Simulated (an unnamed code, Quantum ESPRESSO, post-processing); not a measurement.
# 1T-SnS2, 1 layer: response to a perpendicular field, part 2 of 2

Aim: how 1T-SnS2, 1 layer screens a field along its normal, and what the field does to its bands.

Quantum ESPRESSO 7.5; plane-wave DFT, vdW-DF-cx, GBRV ultrasoft pseudopotentials made under PBE; geometry and cross-check by the unnamed code with PAW datasets.

So far. Step 13 (Band structure: field 0.3 V/Å): Along this path the valence top lies between Γ and M and the conduction bottom at M. Step 14 (Density by pp.x): The density integrates to 26.000 electrons, as the 26 of the input ask.

## (15) Valence density

f2.rho.in

```
&inputpp
  prefix = 'f2'
  outdir = './out'
  filplot = 'f2.rho.dat'
  plot_num = 0
/
```

On the command line:

```bash
$ OMP_NUM_THREADS=1 mpirun -n 4 pp.x -in f2.rho.in > f2.rho.out
```

Hardware: 4 MPI ranks of Arm Neoverse V2, shared host.

## (16) Charge moved by a field of 0.2 V/Å

Numbers from this step:

```
largest charge moved across a plane : 0.001088 e/Å²
dipole step                         : -0.9582 eV
```

Planar mean against z:

```
z (Å)  planar mean (e/Å³)
  2.0              2.5e-8
  2.5              8.7e-8
  3.0              3.0e-7
  3.5              1.1e-6
  4.0              3.6e-6
  4.5              1.2e-5
  5.0              3.3e-5
  5.5              8.4e-5
  6.0              2.0e-4
  6.5              4.7e-4
  7.0              7.0e-4
  7.5              4.0e-4
  8.0              2.3e-4
  8.5             -9.8e-6
  9.0             -2.0e-4
  9.5              1.1e-4
 10.0              1.9e-4
 10.5             -1.2e-4
 11.0             -2.7e-4
 11.5             -5.8e-4
 12.0             -6.6e-4
 12.5             -3.5e-4
 13.0             -1.4e-4
 13.5             -5.5e-5
 14.0             -2.0e-5
 14.5             -6.1e-6
 15.0             -1.7e-6
 15.5             -4.6e-7
 16.0             -1.2e-7
 16.5             -3.1e-8
```

Running integral, electrons below z against z:

```
z (Å)  running integral, electrons below z (e/Å²)
    2                                      1.1e-8
    3                                      1.4e-7
    4                                      1.7e-6
    5                                      1.7e-5
    6                                      1.2e-4
    7                                      6.2e-4
    8                                     0.00103
    9                                     0.00100
   10                                     0.00106
   11                                      9.6e-4
   12                                      4.0e-4
   13                                      6.3e-5
   14                                      7.2e-6
   15                                      5.5e-7
   16                                      3.8e-8
```

## (17) Polarisability from the dipole between 0 and 0.1 V/A

This step gave:

```
change of slope in the vacuum : 0.10000 eV/Å
polarisability a cell         : 4.521 Å³
sheet polarisability 4πα/A    : 4.785 Å
```

Table of change of the potential energy, second field less first by z:

z (Å), change of the potential energy, second field less first (eV) and a bar from the least value:
```
      0.0     -0.350 #######
      0.5     -0.651 
      1.0     -0.601 #
      1.5     -0.551 ##
      2.0     -0.501 ####
      2.5     -0.451 #####
      3.0     -0.401 ######
      3.5     -0.351 #######
      4.0     -0.301 ########
      4.5     -0.251 #########
      5.0     -0.202 ###########
      5.5     -0.153 ############
      6.0     -0.106 #############
      6.5     -0.064 ##############
      7.0     -0.033 ###############
      7.5     -0.016 ###############
      8.0     -0.009 ###############
      8.5     -0.007 ###############
      9.0     -0.005 ###############
      9.5      0.001 ###############
     10.0      0.006 ################
     10.5      0.007 ################
     11.0      0.011 ################
     11.5      0.020 ################
     12.0      0.043 ################
     12.5      0.079 #################
     13.0      0.124 ##################
     13.5      0.172 ###################
     14.0      0.221 #####################
     14.5      0.271 ######################
     15.0      0.321 #######################
     15.5      0.371 ########################
     16.0      0.421 #########################
     16.5      0.471 ##########################
     17.0      0.520 ############################
     17.5      0.570 #############################
     18.0      0.620 ##############################
     18.5      0.206 ####################
```

## (18) Dipole against field

Table of dipole along the normal, dipole moment by applied field:

```
applied field (V/Å)  dipole along the normal, dipole moment (e·Å)
              0.000                                             0
              0.100                                        0.0314
              0.200                                        0.0629
              0.300                                        0.0943
```

## (19) Cross-check with the unnamed code: field 0.1 V/Å

A second code with its own PAW datasets, on the same atoms.

Level of this step: plane-wave DFT, PBE, unnamed-code PAW (unnamed code).

input.yaml

```yaml
crystal:
  lattice:
    - [3.7026387206, 0.0, 0.0]
    - [-1.8513193603, 3.206579193, 0.0]
    - [0.0, 0.0, 18.8151668427]
  atoms:
    - { symbol: S, position: [0.6666666667, 0.3333333333, 0.4214475978] }
    - { symbol: Sn, position: [0.0, 0.0, 0.5000000112] }
    - { symbol: S, position: [0.3333333333, 0.6666666667, 0.578552391] }
kpoints:
  mp_grid: { grid: [12, 12, 1] }
hamiltonian:
  xc: pbe
scf:
  occupations: { method: fermi_dirac, width: 0.054 }
  convergence: { dr2_threshold: 1.0e-09 }
efield:
  axis: 3
  dipole_correction: true
  ramp_position: 0.97
  ramp_width: 0.04
  amplitude: 0.1
output:
  write_potential: true
  write_density: true
  volumetric_format: npy
```

On the command line:

```bash
$ dft run input.yaml --threads 4 --pin off --max-ram 8192MiB --backend cpu --events-out ev --progress --plain --runs-dir out
```

The job ended after 2.3 s (4 threads; peak memory 0.43 GiB).

This step gave:

```
free energy             : -7829.4795 eV
Fermi energy            : -1.997 eV
gap by band count       : 1.574 eV
dipole along the normal : 0.03126 e·Å
```

At 0.1 V/Å the unnamed code's dipole is 0.0313 e Å against 0.0314 from pw.x, under another functional.

## (20) The same in the unnamed code: field -0.1 V/Å

input.yaml, as its differences from the input of step 19:

```diff
@@ -21,3 +21,3 @@
   ramp_width: 0.04
-  amplitude: 0.1
+  amplitude: -0.1
 output:
```

Wall time 2.3 s (4 threads); peak memory 0.44 GiB; 8.5 s of CPU time.

Numbers from this step:

- Fermi energy: -2.025 eV
- dipole along the normal: -0.03126 e·Å

## (21) Dipole against field, the unnamed code

Table of dipole along the normal, dipole moment by applied field:

```
applied field (V/Å)  dipole along the normal, dipole moment (e·Å)
            -0.1000                                       -0.0313
             0.0000                                       -6.0e-5
             0.1000                                        0.0313
```

## (22) Ground state, with K_POINTS = [8, 8, 1] and eopreg = 0.06

How much does a setting matter? One run is repeated with a change.

Level of this step: plane-wave DFT, vdW-DF-cx, GBRV ultrasoft pseudopotentials made under PBE (Quantum ESPRESSO 7.5). input_dft overrides the functional of the files.

f1.w0.in

```
&control
  prefix = 'f1.w0'
  outdir = './out'
  pseudo_dir = './pseudo'
  calculation = 'scf'
  tprnfor = .true.
  tefield = .true.
  dipfield = .true.
/
&system
  ibrav = 0
  nat = 3
  ntyp = 2
  ecutwfc = 40
  ecutrho = 200
  input_dft = 'vdw-df-cx'
  occupations = 'smearing'
  smearing = 'fd'
  degauss = 0.004
  edir = 3
  emaxpos = 0.97
  eopreg = 0.06
  eamp = 0.00194469
/
&electrons
  conv_thr = 1e-09
  mixing_beta = 0.4
  electron_maxstep = 120
  mixing_mode = 'plain'
/
ATOMIC_SPECIES
  S   32.0600  s_pbe_v1.4.uspp.F.UPF
  Sn  118.7100  sn_pbe_v1.4.uspp.F.UPF
CELL_PARAMETERS angstrom
  3.70263872055919 -0.00000000000000 -0.00000000000000
  -1.85131936027960 3.20657919304017 -0.00000000000000
  -0.00000000000000 -0.00000000000000 18.81516684270000
ATOMIC_POSITIONS crystal
  S   0.666666666667 0.333333333333 0.421447597753
  Sn  0.000000000000 0.000000000000 0.500000011231
  S   0.333333333333 0.666666666667 0.578552391016
K_POINTS automatic
  8 8 1 0 0 0
```

On the command line:

```bash
$ OMP_NUM_THREADS=1 mpirun -n 4 pw.x -nk 4 -in f1.w0.in > f1.w0.out
```

Hardware: 4 MPI ranks.

The changed values were drawn from a wide range, not chosen for quality; the comparison shows what they did here together.

Beside the run it was changed from:

```
                     quantity   this run  unchanged run  difference
dipole along the normal (e·Å)    0.03144        0.03140      4.2e-5
             free energy (eV)  -2820.080      -2820.081      6.1e-4
               SCF iterations         14              9
```

The free energy moves by +0.2 meV an atom.

This run starts from superposed atoms, the unchanged one from a saved density, so their iteration counts don't compare.

The physical values in this table move by up to 0.13 %.

## (23) A check by hand

α = Δp/E = (0.03140 − (0.00000)) e Å / 0.1 V/Å = 0.3140 e Å²/V; times e/(4πε₀) = 14.40 V Å this is 4.521 Å³. With A = 11.873 Å², 4πα/A = 4.785 Å.

## (24) Summary of results

* polarisability along the normal, a cell: 4.52 Å³
* sheet polarisability 4πα/A: 4.79 Å
* dipole without a field: 0 e·Å
* Kohn-Sham ionisation potential, upper face: 6.90 eV
* gap along the path at 0 V/Å: 1.50 eV
* gap along the path at 0.2 V/Å: 1.50 eV
* gap along the path at 0.3 V/Å: 1.50 eV

What this shows: The sheet answers a field with a polarisability of 4.52 Å³ a cell, or 4πα/A = 4.79 Å (vdW-DF-cx, GBRV ultrasoft (made under PBE)). In pw.x the dipole follows the field linearly over the range tried. A perfect conductor 4.79 Å thick would screen alike; the outer atoms lie 2.96 Å apart. At 0.1 V/Å the sheet takes 0.479 eV off the potential drop. At 0.2 V/Å the gap along the path is unchanged within 0.01 eV. Quantum ESPRESSO and the unnamed code give 4.521 and 4.502 Å³ for the polarisability (pw.x from 0 and 0.1 V/Å, the unnamed code from ±0.1 V/Å, under PBE), which agree. The ions stay at their zero-field places, so this is the electrons' response alone. Semilocal gaps are too small, and in strong fields empty levels can belong to the vacuum. Spin-orbit coupling is left out; depending on the atoms that carry the levels of interest, it can split and shift them by tens to hundreds of meV.

[Logs are printed without paths, hosts, clocks, repeated set-up lines and the standing remarks that a program may print on its own settings, such as how far it seeks lower states.]

[Hosts, paths, dates, database ids (printed as entryN), source tags and the programs' standing remarks are cut or masked in the printed files.]

[Maps of the electrostatic potential energy from the unnamed code leave out the sawtooth potential of an applied field or a dipole correction, so their vacuum need not be flat; planar profiles and work functions include it.]
